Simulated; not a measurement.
# Sr2C (built on the sites of a database entry of Be2C): cost and accuracy of phonon frequencies

Which level is worth its cost for the vibrations of Sr2C (built on the sites of a database entry of Be2C)?

Calculated with an electronic-structure code; DFT PBEsol, scalar-relativistic, plane waves, PAW, in the first sound run; inputs show where later runs differ.

Most raw output is cut from this account.

The structure was built from a prototype and need not be the compound's stable phase.

**1. The starting structure**

Symmetry: Fm-3m, No. 225, cubic system. Conventional cell: a = 7.251 Å, b = 7.251 Å, c = 7.251 Å, α = 90.00°, β = 90.00°, γ = 90.00°. Sr has 4 C at 3.14 Å nearest. Nearest to C lie 8 Sr at 3.14 Å. Farther neighbours are not listed.

**2. Bringing the structure to rest, k-mesh 10×10×10**

The cell and atoms are relaxed, since residual forces and stress would shift the frequencies.

The input, input.yaml:

```yaml
crystal:
  lattice:
    - [0.0, 3.62562, 3.62562]
    - [3.62562, 0.0, 3.62562]
    - [3.62562, 3.62562, 0.0]
  atoms:
    - { symbol: Sr, position: [0.25, 0.25, 0.25] }
    - { symbol: Sr, position: [0.75, 0.75, 0.75] }
    - { symbol: C, position: [0.0, 0.0, 0.0] }
kpoints:
  mp_grid: { grid: [10, 10, 10] }
hamiltonian:
  xc: pbesol
scf:
  occupations: { method: gaussian, width: 0.1 }
output:
  forces: true
  stress: true
  eigenvalues: true
relax:
  adjacent_minimum: "off"
  f_tol: 0.005
  max_steps: 80
  cell: { stress_tol: 0.05 }
```

On the command line:

```sh
> dft run input.yaml --threads 8 --pin off --max-ram 14336MiB --backend cpu --events-out ev --progress --plain --runs-dir out
```

The job ended after 8.6 s (8 threads of Arm Neoverse N1, shared host; peak memory 0.47 GiB).

Step by step:

| step | energy less that of the first step (eV) | largest force component (eV/Å) | pressure (GPa) | volume (Å³) |
| --- | --- | --- | --- | --- |
| 1 | 0.0000 | 0.0000 | -6.39 | 95.32 |
| 2 | -0.4363 | 0.0000 | -3.67 | 82.05 |
| 3 | -0.5491 | 0.0000 | 1.42 | 70.07 |
| 4 | -0.5581 | 0.0000 | -0.24 | 73.04 |
| 5 | -0.5586 | 0.0000 | -0.02 | 72.59 |
| 6* | -0.5559 | 0.0000 | -0.08 | 72.59 |
| 7 | -0.5560 | 0.0000 | 0.00 | 72.43 |
| 8* | -0.5559 | 0.0000 | 0.00 | 72.43 |

Relaxation steps marked * repeat the geometry before them on a plane-wave basis chosen anew for their cell, so energy and pressure can jump there.

The run keeps the 48 symmetry operations that it works with, so distortions that break them were not tested.

| conventional cell, symmetrised | before | after | change |
| --- | --- | --- | --- |
| a (Å) | 7.251 | 6.617 | -8.7 % |
| b (Å) | 7.251 | 6.617 | -8.7 % |
| c (Å) | 7.251 | 6.617 | -8.7 % |
| volume (Å³/atom) | 31.77 | 24.14 | -24.0 % |

The relaxed structure:

```xyz
3
Lattice="0.0000 3.3085 3.3085 3.3085 0.0000 3.3085 3.3085 3.3085 0.0000" Properties=species:S:1:pos:R:3 pbc="T T T"
Sr    1.6543    1.6543    1.6543
Sr    4.9628    4.9628    4.9628
C     0.0000    0.0000    0.0000
```

Numbers from this step:

| Item | Value |
| --- | --- |
| pressure | -0.002811 GPa |
| volume per atom | 24.14 Å³ |
| gap on the k-mesh | 0 eV |

In this step the volume went from 31.77 to 24.14 Å³/atom.

**3. Relaxation, k-mesh 12×12×12**

The relaxation is repeated from its end, on the mesh and smearing that suit the cell and gap now reached.

input.yaml, the sections that differ from step 2:

```yaml
crystal:
  lattice:
    - [0.0, 3.3085154113, 3.3085154113]
    - [3.3085154113, 0.0, 3.3085154113]
    - [3.3085154113, 3.3085154113, 0.0]
  atoms:
    - { symbol: Sr, position: [0.25, 0.25, 0.25] }
    - { symbol: Sr, position: [0.75, 0.75, 0.75] }
    - { symbol: C, position: [0.0, 0.0, 0.0] }
kpoints:
  mp_grid: { grid: [12, 12, 12] }
output:
  forces: true
  stress: true
  eigenvalues: true
  write_density: true
  write_potential: true
  elf: true
  volumetric_format: npy
# hamiltonian, scf, relax: as in step 2
```

Elapsed: 3.4 s, on 8 threads; peak memory 0.44 GiB.

Little changed from the start: no atom moved by 0.005 Å and no cell edge by 0.1 %.

This step gave:

| Quantity | Value |
| --- | --- |
| pressure | -0.008285 GPa |

In this step the volume went from 24.14 to 24.14 Å³/atom.

**4. Tight relaxation**

Phonons need a cell at rest on their own settings, so the relaxation is repeated with tight tolerances on forces and stress on the k mesh and occupations of the first response run.

input.yaml, the sections that differ from step 3:

```yaml
scf:
  occupations: { method: methfessel_paxton, width: 0.2 }
output:
  forces: true
  stress: true
  eigenvalues: true
relax:
  adjacent_minimum: "off"
  f_tol: 0.001
  max_steps: 60
  cell: { stress_tol: 0.01 }
# crystal, kpoints, hamiltonian: as in step 3
```

The job ended after 3 s (8 threads; peak memory 0.44 GiB).

Little changed from the start: no atom moved by 0.005 Å and no cell edge by 0.1 %.

Numbers from this step:

| Quantity | Value |
| --- | --- |
| pressure | 0.006350 GPa |

The forces vanish by symmetry and the pressure is 0.006 GPa, within the tolerances set. The cell now holds 24.14 Å³/atom.

**5. Phonons at this level, cutoff 420 eV, spin none**

Phonons at the base level, against which the other rungs are read.

input.yaml, the sections that differ from step 4:

```yaml
output:
  eigenvalues: true
phonons:
  method: dfpt
  qmesh: [2, 2, 2]
  temperatures: { t_max: 1000, t_step: 50 }
  qpath:
    path:
      - [[0.0, 0.0, 0.0], [0.5, 0.0, 0.5], [0.625, 0.25, 0.625]]
      - [[0.375, 0.375, 0.75], [0.0, 0.0, 0.0], [0.5, 0.5, 0.5], [0.5, 0.25, 0.75], [0.5, 0.0, 0.5]]
    npoints: 10
# crystal, kpoints, hamiltonian, scf: as in step 4
# relax: removed
```

Wall time 60 s (8 threads); peak memory 1.5 GiB.

This step gave:

```
sum-rule residual before enforcement                    : 7.33e-6 eV/Å²
lowest frequency on the path                            : -39.45 cm⁻¹
point group                                             : m-3m
highest frequency on the path or at a solved wavevector : 331.1 cm⁻¹
highest optical mode at the zone centre (no LO-TO term) : 203.2 cm⁻¹
lowest optical zone-centre mode                         : 127.7 cm⁻¹
lowest mode on the q mesh (acoustic modes at Γ apart)   : -39.45 cm⁻¹
```

Patterns of degenerate modes are one choice out of their space. The modes at Γ (shares of kinetic energy by element, %):

| mode | frequency (cm⁻¹) | symmetry | Sr % | C % |
| --- | --- | --- | --- | --- |
| 1 | 0.0 | acoustic | 94 | 6 |
| 2 | 0.0 | acoustic | 94 | 6 |
| 3 | 0.0 | acoustic | 94 | 6 |
| 4 | 127.7 | T2g | 100 | 0 |
| 5 | 127.7 | T2g | 100 | 0 |
| 6 | 127.7 | T2g | 100 | 0 |
| 7 | 203.2 | T1u | 6 | 94 |
| 8 | 203.2 | T1u | 6 | 94 |
| 9 | 203.2 | T1u | 6 | 94 |

Displacements in mode 4 (127.7 cm⁻¹), the largest set to 1:
```
Sr1  0.02 -0.07  1.00
Sr2 -0.02  0.07 -1.00
C3   0.00  0.00  0.00
```

Displacements in mode 8 (203.2 cm⁻¹), the largest set to 1:
```
Sr1  0.00 -0.03 -0.07
Sr2  0.00 -0.03 -0.07
C3   0.00  0.45  1.00
```

Interpolated from a 2×2×2 q mesh. Phonon branches along the path, in cm⁻¹:

| point | branch 1 | branch 2 | branch 3 | branch 4 | branch 5 | branch 6 | branch 7 | branch 8 | branch 9 |
| --- | --- | --- | --- | --- | --- | --- | --- | --- | --- |
| Γ | 0 | 0 | 0 | 128 | 128 | 128 | 203 | 203 | 203 |
| halfway | 32 | 32 | 88 | 118 | 128 | 128 | 193 | 193 | 280 |
| X | -40 | 51 | 51 | 102 | 102 | 162 | 175 | 175 | 331 |
| halfway | -33 | 56 | 57 | 108 | 113 | 160 | 174 | 189 | 323 |
| U | -4 | 69 | 71 | 120 | 124 | 156 | 171 | 225 | 299 |
| jump to K | -4 | 69 | 71 | 120 | 124 | 156 | 171 | 225 | 299 |
| halfway | 38 | 93 | 94 | 110 | 112 | 138 | 192 | 214 | 273 |
| Γ | 0 | 0 | 0 | 128 | 128 | 128 | 203 | 203 | 203 |
| halfway | 66 | 66 | 71 | 122 | 122 | 125 | 199 | 199 | 268 |
| L | 96 | 100 | 100 | 116 | 116 | 126 | 191 | 191 | 320 |
| halfway | 62 | 66 | 101 | 112 | 133 | 143 | 180 | 231 | 294 |
| W | 29 | 34 | 104 | 104 | 121 | 154 | 182 | 264 | 264 |
| halfway | -27 | 48 | 72 | 111 | 117 | 158 | 179 | 199 | 314 |
| X | -40 | 51 | 51 | 102 | 102 | 162 | 175 | 175 | 331 |

Acoustic zeros apart, the lowest mode solved is imaginary, 39.5i cm⁻¹, so the energy falls along it.

**6. Relaxation at the next level, cutoff 420 eV, spin none**

LDA is the simplest rung. It overbinds, so a smaller cell is to be expected. The cell is relaxed at this level first, starting from the base cell; the level goes from PBEsol, PAW to LDA, PAW.

This step: DFT LDA, scalar-relativistic, plane waves, PAW.

input.yaml, the sections that differ from step 5:

```yaml
hamiltonian:
  xc: lda
output:
  forces: true
  stress: true
  eigenvalues: true
relax:
  adjacent_minimum: "off"
  f_tol: 0.001
  max_steps: 60
  cell: { stress_tol: 0.01 }
# crystal, kpoints, scf: as in step 5
# phonons: removed
```

Wall time 8.9 s (8 threads); peak memory 0.44 GiB; 62 s of CPU time.

Relaxation path:

| step | energy less that of the first step (eV) | largest force component (eV/Å) | pressure (GPa) | volume (Å³) |
| --- | --- | --- | --- | --- |
| 1 | 0.0000 | 0.0000 | -1.93 | 72.43 |
| 2 | -0.0165 | 0.0000 | 1.36 | 67.03 |
| 3 | -0.0233 | 0.0000 | -0.11 | 69.17 |
| 4 | -0.0235 | 0.0000 | -0.01 | 69.00 |
| 5* | -0.0220 | 0.0000 | -0.04 | 69.00 |
| 6 | -0.0220 | 0.0000 | 0.00 | 68.95 |
| 7* | -0.0220 | 0.0000 | 0.00 | 68.95 |

Relaxation steps marked * repeat the geometry before them on a plane-wave basis chosen anew for their cell, so energy and pressure can jump there.

Forces are held to the 48 operations that the run works with; a distortion that breaks them can't arise in this run.

| conventional cell, symmetrised | before | after | change |
| --- | --- | --- | --- |
| a (Å) | 6.617 | 6.509 | -1.6 % |
| b (Å) | 6.617 | 6.509 | -1.6 % |
| c (Å) | 6.617 | 6.509 | -1.6 % |
| volume (Å³/atom) | 24.14 | 22.98 | -4.8 % |

Final coordinates:

```xyz
3
Lattice="0.0000 3.2546 3.2546 3.2546 0.0000 3.2546 3.2546 3.2546 0.0000" Properties=species:S:1:pos:R:3 pbc="T T T"
Sr    1.6273    1.6273    1.6273
Sr    4.8820    4.8820    4.8820
C     0.0000    0.0000    0.0000
```

This step gave:

| Property | Result |
| --- | --- |
| pressure | -0.001529 GPa |
| volume per atom | 22.98 Å³ |

The volume is 22.98 Å³/atom, -4.8 % against the base level.

**7. Phonons at this level, cutoff 420 eV, spin none (run 2)**

Phonons at this level's own cell.

The input, input.yaml:

```yaml
crystal:
  lattice:
    - [0.0, 3.2546420914, 3.2546420914]
    - [3.2546420914, 0.0, 3.2546420914]
    - [3.2546420914, 3.2546420914, 0.0]
  atoms:
    - { symbol: Sr, position: [0.25, 0.25, 0.25] }
    - { symbol: Sr, position: [0.75, 0.75, 0.75] }
    - { symbol: C, position: [0.0, 0.0, 0.0] }
kpoints:
  mp_grid: { grid: [12, 12, 12] }
hamiltonian:
  xc: lda
scf:
  occupations: { method: methfessel_paxton, width: 0.2 }
output:
  eigenvalues: true
phonons:
  method: dfpt
  qmesh: [2, 2, 2]
  temperatures: { t_max: 1000, t_step: 50 }
  qpath:
    path:
      - [[0.0, 0.0, 0.0], [0.5, 0.0, 0.5], [0.625, 0.25, 0.625]]
      - [[0.375, 0.375, 0.75], [0.0, 0.0, 0.0], [0.5, 0.5, 0.5], [0.5, 0.25, 0.75], [0.5, 0.0, 0.5]]
    npoints: 10
```

It took 59 s on 8 threads; peak memory 1.4 GiB; 7.4 min of CPU time.

Patterns of degenerate modes are one choice out of their space. Modes at Γ, with each element's share of the kinetic energy:

| mode | frequency (cm⁻¹) | symmetry | Sr % | C % |
| --- | --- | --- | --- | --- |
| 1 | 0.0 | acoustic | 94 | 6 |
| 2 | 0.0 | acoustic | 94 | 6 |
| 3 | 0.0 | acoustic | 94 | 6 |
| 4 | 127.7 | T2g | 100 | 0 |
| 5 | 127.7 | T2g | 100 | 0 |
| 6 | 127.7 | T2g | 100 | 0 |
| 7 | 238.9 | T1u | 6 | 94 |
| 8 | 238.9 | T1u | 6 | 94 |
| 9 | 238.9 | T1u | 6 | 94 |

Displacements in mode 5 (127.7 cm⁻¹), the largest set to 1:
```
Sr1 -0.35  0.02  1.00
Sr2  0.35 -0.02 -1.00
C3   0.00  0.00  0.00
```

Displacements in mode 9 (238.9 cm⁻¹), the largest set to 1:
```
Sr1  0.00 -0.04 -0.07
Sr2  0.00 -0.04 -0.07
C3   0.00  0.53  1.00
```

The highest optical mode at the zone centre (no LO-TO term) is 238.9 cm⁻¹, +35.7 cm⁻¹ against the base run, at a volume -4.8 % from the base. Acoustic zeros apart, the lowest mode solved is imaginary, 31.0i cm⁻¹, so the energy falls along it.

**8. Relaxation at the next level, cutoff 420 eV, spin none (run 2)**

PBE is the common GGA; it tends to give cells a little large. The cell is relaxed at this level first, starting from the base cell; the level goes from PBEsol, PAW to PBE, PAW.

This step: DFT PBE, scalar-relativistic, plane waves, PAW.

The input, input.yaml:

```yaml
crystal:
  lattice:
    - [0.0, 3.3085154113, 3.3085154113]
    - [3.3085154113, 0.0, 3.3085154113]
    - [3.3085154113, 3.3085154113, 0.0]
  atoms:
    - { symbol: Sr, position: [0.25, 0.25, 0.25] }
    - { symbol: Sr, position: [0.75, 0.75, 0.75] }
    - { symbol: C, position: [0.0, 0.0, 0.0] }
kpoints:
  mp_grid: { grid: [12, 12, 12] }
hamiltonian:
  xc: pbe
scf:
  occupations: { method: methfessel_paxton, width: 0.2 }
output:
  forces: true
  stress: true
  eigenvalues: true
relax:
  adjacent_minimum: "off"
  f_tol: 0.001
  max_steps: 60
  cell: { stress_tol: 0.01 }
```

Wall time 9.3 s (8 threads); peak memory 0.45 GiB.

Step by step:

| step | energy less that of the first step (eV) | largest force component (eV/Å) | pressure (GPa) | volume (Å³) |
| --- | --- | --- | --- | --- |
| 1 | 0.0000 | 0.0000 | 2.25 | 72.43 |
| 2 | -0.0186 | 0.0000 | -1.01 | 79.06 |
| 3 | -0.0269 | 0.0000 | -0.07 | 76.87 |
| 4 | -0.0270 | 0.0000 | 0.00 | 76.71 |
| 5* | -0.0293 | 0.0000 | 0.04 | 76.71 |
| 6 | -0.0293 | 0.0000 | 0.00 | 76.81 |
| 7* | -0.0293 | 0.0000 | 0.00 | 76.81 |

Relaxation steps marked * repeat the geometry before them on a plane-wave basis chosen anew for their cell, so energy and pressure can jump there.

Forces are held to the 48 operations that the run works with; a distortion that breaks them can't arise in this run.

| conventional cell, symmetrised | before | after | change |
| --- | --- | --- | --- |
| a (Å) | 6.617 | 6.748 | +2.0 % |
| b (Å) | 6.617 | 6.748 | +2.0 % |
| c (Å) | 6.617 | 6.748 | +2.0 % |
| volume (Å³/atom) | 24.14 | 25.60 | +6.0 % |

Final coordinates:

```
Sr C
1.0
     0.00000    3.37385    3.37385
     3.37385    0.00000    3.37385
     3.37385    3.37385    0.00000
Sr C
2 1
Cartesian
  1.6869 1.6869 1.6869
  5.0608 5.0608 5.0608
  0.0000 0.0000 0.0000
```

The volume is 25.60 Å³/atom, +6.0 % against the base level.

**9. Phonons at this level, cutoff 420 eV, spin none (run 3)**

The input, input.yaml:

```yaml
crystal:
  lattice:
    - [0.0, 3.3738482736, 3.3738482736]
    - [3.3738482736, 0.0, 3.3738482736]
    - [3.3738482736, 3.3738482736, 0.0]
  atoms:
    - { symbol: Sr, position: [0.25, 0.25, 0.25] }
    - { symbol: Sr, position: [0.75, 0.75, 0.75] }
    - { symbol: C, position: [0.0, 0.0, 0.0] }
kpoints:
  mp_grid: { grid: [12, 12, 12] }
hamiltonian:
  xc: pbe
scf:
  occupations: { method: methfessel_paxton, width: 0.2 }
output:
  eigenvalues: true
phonons:
  method: dfpt
  qmesh: [2, 2, 2]
  temperatures: { t_max: 1000, t_step: 50 }
  qpath:
    path:
      - [[0.0, 0.0, 0.0], [0.5, 0.0, 0.5], [0.625, 0.25, 0.625]]
      - [[0.375, 0.375, 0.75], [0.0, 0.0, 0.0], [0.5, 0.5, 0.5], [0.5, 0.25, 0.75], [0.5, 0.0, 0.5]]
    npoints: 10
```

Elapsed: 65 s, on 8 threads; peak memory 1.6 GiB; 8.2 min of CPU time.

The highest optical mode at the zone centre (no LO-TO term) is 166.6 cm⁻¹, -36.7 cm⁻¹ against the base run, at a volume +6.0 % from the base. Acoustic zeros apart, the lowest mode solved is imaginary, 47.0i cm⁻¹, so the energy falls along it.

**10. Relaxation at the next level, cutoff 250 eV, spin none**

This rung keeps the level and lowers the cutoff, to see what a cheap basis costs in accuracy. The cell is relaxed at this level first, starting from the base cell; the level goes from PBEsol, PAW to PBEsol, PAW, 250 eV, with a cutoff of 250 eV.

This step: DFT PBEsol, scalar-relativistic, plane waves, PAW.

The input, input.yaml:

```yaml
crystal:
  lattice:
    - [0.0, 3.3085154113, 3.3085154113]
    - [3.3085154113, 0.0, 3.3085154113]
    - [3.3085154113, 3.3085154113, 0.0]
  atoms:
    - { symbol: Sr, position: [0.25, 0.25, 0.25] }
    - { symbol: Sr, position: [0.75, 0.75, 0.75] }
    - { symbol: C, position: [0.0, 0.0, 0.0] }
kpoints:
  mp_grid: { grid: [12, 12, 12] }
hamiltonian:
  xc: pbesol
scf:
  occupations: { method: methfessel_paxton, width: 0.2 }
output:
  forces: true
  stress: true
  eigenvalues: true
basis:
  ecutwfc: 250.0
relax:
  adjacent_minimum: "off"
  f_tol: 0.001
  max_steps: 60
  cell: { stress_tol: 0.01 }
```

It took 5.5 s on 8 threads; peak memory 0.35 GiB; 33 s of CPU time.

Step by step:

| step | energy less that of the first step (eV) | largest force component (eV/Å) | pressure (GPa) | volume (Å³) |
| --- | --- | --- | --- | --- |
| 1 | 0.0000 | 0.0000 | -0.21 | 72.43 |
| 2 | -0.0184 | 0.0000 | 0.27 | 71.82 |
| 3 | -0.0084 | 0.0000 | 0.00 | 72.16 |
| 4* | -0.0001 | 0.0000 | -0.08 | 72.16 |
| 5 | -0.0032 | 0.0000 | -0.01 | 72.06 |
| 6 | -0.0039 | 0.0000 | 0.00 | 72.03 |
| 7* | 0.0001 | 0.0000 | -0.02 | 72.03 |
| 8 | -0.0007 | 0.0000 | 0.00 | 72.01 |
| 9* | 0.0007 | 0.0000 | 0.00 | 72.01 |

Relaxation steps marked * repeat the geometry before them on a plane-wave basis chosen anew for their cell, so energy and pressure can jump there. Relaxation step 2 was tried and not accepted.

Forces are held to the 48 operations that the run works with; a distortion that breaks them can't arise in this run.

| conventional cell, symmetrised | before | after | change |
| --- | --- | --- | --- |
| a (Å) | 6.617 | 6.604 | -0.2 % |
| b (Å) | 6.617 | 6.604 | -0.2 % |
| c (Å) | 6.617 | 6.604 | -0.2 % |
| volume (Å³/atom) | 24.14 | 24.00 | -0.6 % |

The relaxed structure:

```xyz
3
Lattice="0.0000 3.3021 3.3021 3.3021 0.0000 3.3021 3.3021 3.3021 0.0000" Properties=species:S:1:pos:R:3 pbc="T T T"
Sr    1.6510    1.6510    1.6510
Sr    4.9531    4.9531    4.9531
C     0.0000    0.0000    0.0000
```

The volume is 24.00 Å³/atom, -0.6 % against the base level.

**11. Phonons at this level, cutoff 250 eV, spin none**

The input, input.yaml:

```yaml
crystal:
  lattice:
    - [0.0, 3.3020791333, 3.3020791333]
    - [3.3020791333, 0.0, 3.3020791333]
    - [3.3020791333, 3.3020791333, 0.0]
  atoms:
    - { symbol: Sr, position: [0.25, 0.25, 0.25] }
    - { symbol: Sr, position: [0.75, 0.75, 0.75] }
    - { symbol: C, position: [0.0, 0.0, 0.0] }
kpoints:
  mp_grid: { grid: [12, 12, 12] }
hamiltonian:
  xc: pbesol
scf:
  occupations: { method: methfessel_paxton, width: 0.2 }
output:
  eigenvalues: true
basis:
  ecutwfc: 250.0
phonons:
  method: dfpt
  qmesh: [2, 2, 2]
  temperatures: { t_max: 1000, t_step: 50 }
  qpath:
    path:
      - [[0.0, 0.0, 0.0], [0.5, 0.0, 0.5], [0.625, 0.25, 0.625]]
      - [[0.375, 0.375, 0.75], [0.0, 0.0, 0.0], [0.5, 0.5, 0.5], [0.5, 0.25, 0.75], [0.5, 0.0, 0.5]]
    npoints: 10
```

The job ended after 32 s (8 threads; peak memory 0.95 GiB).

The highest optical mode at the zone centre (no LO-TO term) is 201.0 cm⁻¹, -2.2 cm⁻¹ against the base run, at a volume -0.6 % from the base. Acoustic zeros apart, the lowest mode solved is imaginary, 40.3i cm⁻¹, so the energy falls along it.

(Part 1 of 2 ends here.)

[Logs are printed without paths, hosts, clocks, repeated set-up lines and the standing remarks that a program may print on its own settings, such as how far it seeks lower states.]

[Hosts, paths, dates, database ids (printed as entryN), source tags and the programs' standing remarks are cut or masked in the printed files.]
